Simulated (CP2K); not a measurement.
Two runs for the C K edge of cyanoketene. Run A: CP2K XAS_TDP, all-electron GAPW, PBEh(45%), aug-cc-pVDZ, TDA, no relativity. Run B differs in one setting.

First lines with a strength over 0.0015. A:

```tsv
atom	energy (eV)	states	strength, one atom
C2 (bonded to C and N)	282.42	1	0.0412
	282.78	1	0.0465
	283.71	1	0.0195
	286.64	1	0.0186
	287.95	1	0.0042
C3 (bonded to 2 C and H)	283.50	1	0.0242
	285.24	1	0.0031
	285.66	1	0.0065
	286.69	1	0.0153
	287.05	1	0.0254
C4 (bonded to C and O)	282.42	1	0.0757
	284.89	1	0.0709
	289.59	1	0.0023
	290.26	1	0.0026
	290.55	1	0.0023
```

B:

```tsv
atom	energy (eV)	states	strength, one atom
C2 (bonded to C and N)	286.42	1	0.0568
	286.74	1	0.0594
	288.69	1	0.0139
	291.62	1	0.0145
	292.94	1	0.0052
C3 (bonded to 2 C and H)	287.84	1	0.0331
	289.92	1	0.0056
	290.39	1	0.0138
	291.50	1	0.0211
	291.74	1	0.0252
C4 (bonded to C and O)	286.02	1	0.0838
	288.64	1	0.0800
	294.83	1	0.0026
	295.53	1	0.0036
	295.78	1	0.0019
```

Q: Which was it: GW2X switched on, the functional, scalar relativity switched on, the basis?

The functional (functional from PBEh(45%) to PBEh(60%); the lines alone don't name the new value). A functional moves all lines by electronvolts and changes their spacings and strengths. Against PBEh(45%) in aug-cc-pVDZ, the leading lines move by +4.00 eV (C2, to 286.42), +4.34 eV (C3, to 287.84) and +3.60 eV (C4, to 286.02); the strength of C2's goes from 0.0412 to 0.0568.

Measured cost of the runs behind these results (CP2K, core-level spectrum, C3HNO, 6 atoms, basis aug-cc-pVDZ), all on 2 threads of Arm Neoverse V1, shared host:

| level | wall time |
| --- | --- |
| PBEh(45%), all-electron | 23 s |
| PBEh(60%), all-electron | 67 s |

[Banner, clock and machine lines of the logs are left out without a mark of their own.]

[Logs are printed without paths, hosts, clocks, repeated set-up lines and the standing remarks that a program may print on its own settings, such as how far it seeks lower states.]

[Hosts, paths, dates, database ids (printed as entryN), source tags and the programs' standing remarks are cut or masked in the printed files.]
